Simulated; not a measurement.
# How LiCaF3 absorbs and reflects light

Aim: the dielectric function of LiCaF3, and the optical constants that follow from it.

Method: DFT, PBE, plane-wave PAW, default files, scalar-relativistic, independent-particle optical response without local fields.

## Step 1: The structure

Symmetry: Pm-3m, No. 221, cubic system. Conventional cell: a = 3.761 Å, b = 3.761 Å, c = 3.761 Å, α = 90.00°, β = 90.00°, γ = 90.00°. Nearest to Ca lie 12 F at 2.66 Å. Nearest to F lie 2 Li at 1.88 Å and 4 Ca at 2.66 Å. Li has 6 F at 1.88 Å nearest. Farther neighbours and most contacts between anions are not listed.

## Step 2: Ground state and bands

The self-consistent density comes first; it also tells whether there is a gap, which decides the occupations and the need for a Drude term.

This step: DFT, PBE, plane-wave PAW, default files, scalar-relativistic, ground state.

File input.yaml:

```yaml
crystal:
  lattice:
    - [3.761244, 0.0, 0.0]
    - [0.0, 3.761244, 0.0]
    - [0.0, 0.0, 3.761244]
  atoms:
    - { symbol: Ca, position: [0.0, 0.0, 0.0] }
    - { symbol: F, position: [0.5, 0.0, 0.5] }
    - { symbol: F, position: [0.5, 0.5, 0.0] }
    - { symbol: F, position: [0.0, 0.5, 0.5] }
    - { symbol: Li, position: [0.5, 0.5, 0.5] }
kpoints:
  mp_grid: { grid: [6, 6, 6] }
  band_path:
    path:
      - [[0.0, 0.0, 0.0], [0.0, 0.5, 0.0], [0.5, 0.5, 0.0], [0.0, 0.0, 0.0], [0.5, 0.5, 0.5], [0.0, 0.5, 0.0]]
      - [[0.5, 0.5, 0.0], [0.5, 0.5, 0.5]]
    npoints: 11
scf:
  occupations: { method: fermi_dirac, width: 0.05 }
  n_extra_bands: 9
hamiltonian:
  xc: pbe
  pseudopotentials: { kind: paw }
output:
  forces: true
  stress: true
  populations: true
  write_bands: true
  write_density: true
  write_potential: true
  elf: true
  volumetric_format: npy
```

Started as:

```console
$ dft run input.yaml --threads 2 --pin off --max-ram 5120MiB --backend cpu --events-out ev --progress --plain --runs-dir out
```

Numbers of over 12 decimals in the logs are rounded to 6 here.

What it wrote:

```text
scf.n_extra_bands = 9 over 17 filled bands (N_el = 34.0): the run solves 26 bands
Engine: dft, aarch64-unknown-linux-gnu
Pseudopotentials: kind: paw
Pseudopotential: Ca, paw, valence charge 10, recommended cutoff 420 eV (normal), Ca.paw
Pseudopotential: F, paw, valence charge 7, recommended cutoff 420 eV (normal), F.paw
Pseudopotential: Li, paw, valence charge 3, recommended cutoff 420 eV (normal), Li.paw
Functional definition: PBE
  parameter kappa = 0.804
  parameter beta = 0.066725
  exchange = pbe_x(kappa = kappa, mu = beta*pi^2/3)
  correlation = pbe_c(beta = beta)
Crystal: 5 atoms, lattice volume = 53.210 Å³
Basis set: ecut = 420 eV, 1021 PW (Γ), exchange–correlation on 54×54×54 points (8 copies of the dense FFT grid, shifted against one another)
Bands: 26, of which v1, the nominal top of the filled ones, is band 17 counted from 1 (16 counted from 0)
Symmetry: 48 space group operations
Space group: Pm-3m (ITA 221), of the structure as read, at distance tolerance 3.8e-5 Å
k-points: 20 of 216
Non-local potential: Ca, projectors of the file, l = 0: 3, l = 1: 2, l = 2: 2
Non-local potential: F, projectors of the file, l = 0: 2, l = 1: 2, l = 2: 1
Non-local potential: Li, projectors of the file, l = 0: 3, l = 1: 2, l = 2: 1
PAW form: soft (Blöchl's): semilocal exchange-correlation on the pseudo side does not see the compensation charge
PAW one-centre angular grid: Ca, 110 points (default); XC on 64 Gauss nodes
PAW one-centre angular grid: F, 110 points (default); XC on 64 Gauss nodes
PAW one-centre angular grid: Li, 110 points (default); XC on 64 Gauss nodes
Initial density: superposition of atomic densities (neutral atoms: chi_scale 0, normalization atom), corrected by the library's trained network
Initial wavefunctions: pseudopotential atomic-orbital guess
Functional: x = pbe(κ = 0.804, μ = 0.219515), c = pbe(β = 0.066725)
SCF iter   1: F=—  HF=-4455.069795 eV  |F-HF|=—  |Δ(HF+E_count)|=         —  Δρ=1.87e-3  dr2=7.45e-4  ethr=1.77e-3  ⟨swp⟩=8.7  Hψ=3100  notcnv=0
preconditioner: auto → Resta (q_TF=auto, 2.532 Å⁻¹)  ε∞=3.1  [insulator: Δε(μ)=6.464 eV  Ē_g=19.209 eV  σ=0.050 eV  W_gap=1.00  n_scr=18 (ndim 8)  ℏωp=27.9 eV  f_vac=0.005  D(μ)=0.00/eV (n_scr^D=0)  ε∞_Penn≈3.1]
SCF iter   2: F=—  HF=-4455.069993 eV  |F-HF|=—  |Δ(HF+E_count)|=   1.98e-4  Δρ=1.41e-3  dr2=1.10e-3  ethr=2.19e-6  ⟨swp⟩=2.1  Hψ=891  notcnv=0
SCF iter   3: F=—  HF=-4455.069853 eV  |F-HF|=—  |Δ(HF+E_count)|=   1.41e-4  Δρ=5.80e-4  dr2=2.03e-4  ethr=2.19e-6  ⟨swp⟩=2.0  Hψ=683  notcnv=0
SCF iter   4: F=—  HF=-4455.069882 eV  |F-HF|=—  |Δ(HF+E_count)|=   2.97e-5  Δρ=4.54e-4  dr2=6.87e-5  ethr=5.97e-7  ⟨swp⟩=2.9  Hψ=843  notcnv=0
SCF iter   5: F=—  HF=-4455.070660 eV  |F-HF|=—  |Δ(HF+E_count)|=   7.78e-4  Δρ=4.98e-5  dr2=1.17e-6  ethr=2.02e-7  ⟨swp⟩=2.0  Hψ=797  notcnv=0
SCF iter   6: F=-4455.070661 eV  HF=-4455.070661 eV  |F-HF|=1.21e-9  |Δ(HF+E_count)|=   7.41e-7  Δρ=9.91e-6  dr2=2.18e-8  ethr=2.94e-10  ⟨swp⟩=9.8  Hψ=3281  notcnv=0
SCF 1 converged in 6 iterations: F = -4455.070661 eV  dr2 = 2.18e-8
  greatest PAW one-centre occupation: 1.000 electrons in one spin orbital (limit 2), on the Li atom at site 4 (counted from 0), in its partial waves of l = 0
NSCF: frozen V_eff on 68 k-points
SCF converged after 6 iterations
Free energy (F): -4455.070661 eV
Harris-Foulkes:  -4455.070661 eV  (|F-HF|=1.21e-9)
Internal energy: -4455.070661 eV  (E = F + TS)
E sigma→0 (E₀):  -4455.070661 eV
Fermi energy:    7.292139 eV
--- Per-component energies (eV) ---
  E_band       = -275.290144
  E_kinetic    = 922.753868
  E_local      = -2232.633657  (includes V_loc(G=0)·N_el)
  E_nonlocal   = 250.292101
  E_hartree    = 777.832914
  E_xc         = -390.450465
  E_vxc        = -495.862080  (∫ρ·V_xc dr)
  E_paw        = -1481.083541  (= ΣΔE_a)
  E_vpaw       = -275.517881  (= ΣTr[D̂ρ^β])
  E_aug_tail   = 0.006139  (compensation charges beyond the density's cutoff)
  E_ewald      = -2301.788020
  E_smearing   = -0.000000  (= −TS)
  E_closure    = -0.000000  (closes the sum)
  Σ components = -4455.070661   (vs F -4455.070661, Δ=0.00e0)
--- Forces (eV/Å), atoms counted from 1 ---
  atom   1  Ca    -0.00000000     0.00000000    -0.00000000
  atom   2  F     -0.00000000    -0.00000000     0.00000000
  atom   3  F      0.00000000    -0.00000000    -0.00000000
  atom   4  F      0.00000000     0.00000000     0.00000000
  atom   5  Li     0.00000000    -0.00000000     0.00000000
  max |Σ_I F_I| component: 4.33e-29 eV/Å
--- Stress (GPa, compression-positive) ---
       -0.008402      -0.000000      -0.000000
       -0.000000      -0.008402       0.000000
        0.000000       0.000000      -0.008402
  P = ⅓ Tr σ = -0.0084 GPa (-0.084 kbar)
--- Band table (eV; the first three rows and the last of 20) ---
  k-point 0: bands = [... 13 lower, 3.1736, 3.8753, 3.8753, 3.8753, 10.4751, 10.4751, 10.8566, 12.0595, ... 5 higher]
  k-point 1: bands = [... 13 lower, 3.0880, 3.6272, 3.7995, 3.7995, 10.7442, 10.7521, 11.4116, 12.0940, ... 5 higher]
  k-point 2: bands = [... 13 lower, 2.9078, 3.1212, 3.6483, 3.6483, 11.2707, 11.3278, 12.1648, 12.6102, ... 5 higher]
  k-point 19: bands = [... 13 lower, 3.8651, 3.9880, 3.9880, 3.9880, 11.4581, 11.4581, 11.4581, 12.8418, ... 5 higher]
--- Löwdin populations: 5 sites ---
  site symbol       q [e]
     0     Ca      8.2495
     1      F      7.7429
     2      F      7.7429
     3      F      7.7429
     4     Li      2.2609
  spilling = 0.007672 (of n_electrons = 34.000000)
```

Wall time 2.5 s (2 threads of Arm Neoverse V1, shared host); peak memory 0.31 GiB; 4.7 s of CPU time.

Read-outs, printed or worked out from the files:

```
free energy                  : -4455.0707 eV
Fermi energy                 : 7.292 eV
gap by band count            : 6.487 eV
electrons                    : 34
symmetry operations          : 48
pressure                     : -0.008402 GPa
gap on the k-mesh            : 6.487 eV
volume                       : 53.21 Å³
gap on the path              : 6.487 eV
least direct gap on the path : 6.600 eV
```

There is a gap, 6.49 eV on the path, so no carriers' term is needed. The cell is left with a pressure of 0.0 GPa, as it stands unrelaxed at this level.

Electronic bands along the path, in eV, zero at the Fermi level; v1 is the highest filled band, c1 the lowest empty one:

```
          point     v4     v3     v2     v1    c1    c2    c3    c4
              Γ  -4.12  -3.42  -3.42  -3.42  3.18  3.18  3.56  4.77
0.45 of the way  -4.27  -3.84  -3.55  -3.55  3.64  3.66  4.57  4.83
              X  -4.48  -4.48  -3.72  -3.72  4.24  4.34  4.91  5.50
0.55 of the way  -4.57  -4.11  -3.65  -3.58  4.53  4.90  5.06  5.23
              M  -4.69  -4.69  -3.44  -3.36  4.59  4.75  5.47  5.47
0.45 of the way  -4.33  -3.93  -3.87  -3.42  4.15  4.51  4.89  5.19
              Γ  -4.12  -3.42  -3.42  -3.42  3.18  3.18  3.56  4.77
0.55 of the way  -4.57  -3.67  -3.46  -3.46  4.52  4.52  4.69  5.24
              R  -3.43  -3.30  -3.30  -3.30  4.17  4.17  4.17  5.55
0.55 of the way  -3.96  -3.75  -3.67  -3.57  4.70  4.78  4.88  5.01
              X  -4.48  -4.48  -3.72  -3.72  4.24  4.34  4.91  5.50
      jump to M  -4.69  -4.69  -3.44  -3.36  4.59  4.75  5.47  5.47
0.45 of the way  -3.84  -3.84  -3.43  -3.34  4.42  4.84  4.84  5.05
              R  -3.43  -3.30  -3.30  -3.30  4.17  4.17  4.17  5.55
```

Valence density in the ac plane at fractional y = 0.500, with atoms of F and Li within 0.2 Å of it. It is the smooth field of the valence electrons, not physical close to the nuclei.

Ten even steps from '_' (0 e/Å³) to '@' (12 e/Å³), each cell a mean:
```
__________::++##==..________
____________::--..__________
____________________________
____________________________
....______________________..
**==..______::--..______..==
@@**::______==**--______--##
##++..______::==::______::++
::..______________________::
____________________________
____________________________
____________..::..__________
__________..++**==..________
__________::##@@**..________
```
Atoms in or near the plane, at fractional coordinates: F at (0.50, 0.00), F at (0.00, 0.50), Li at (0.50, 0.50).

ELF in the ac plane at fractional y = 0.500, with atoms of F and Li within 0.2 Å of it. It is the smooth field of the valence electrons, not physical close to the nuclei.

Ten even steps from '_' (0.01) to '@' (0.99), each cell a mean:
```
______--**####**####**::____
______..++##%%%%%%##==..____
--::____::++####**==..__..::
****--____........____..==**
####**--______..______==####
######++....**%%++__..**%%##
++##%%++..--@@@@%%....##%%**
**##%%++..::%%@@**__..##%%##
######--____::--..__..++####
##**==..____......____::++**
==--..__..--++++++--____..--
______..==##%%%%##**--______
______--**##########**::____
______==####**++####**--____
```
Atoms in or near the plane, at fractional coordinates: F at (0.50, 0.00), F at (0.00, 0.50), Li at (0.50, 0.50).

[end of part 1 of 2]

[Logs are printed without paths, hosts, clocks, repeated set-up lines and the standing remarks that a program may print on its own settings, such as how far it seeks lower states.]

[Hosts, paths, dates, database ids (printed as entryN), source tags and the programs' standing remarks are cut or masked in the printed files.]
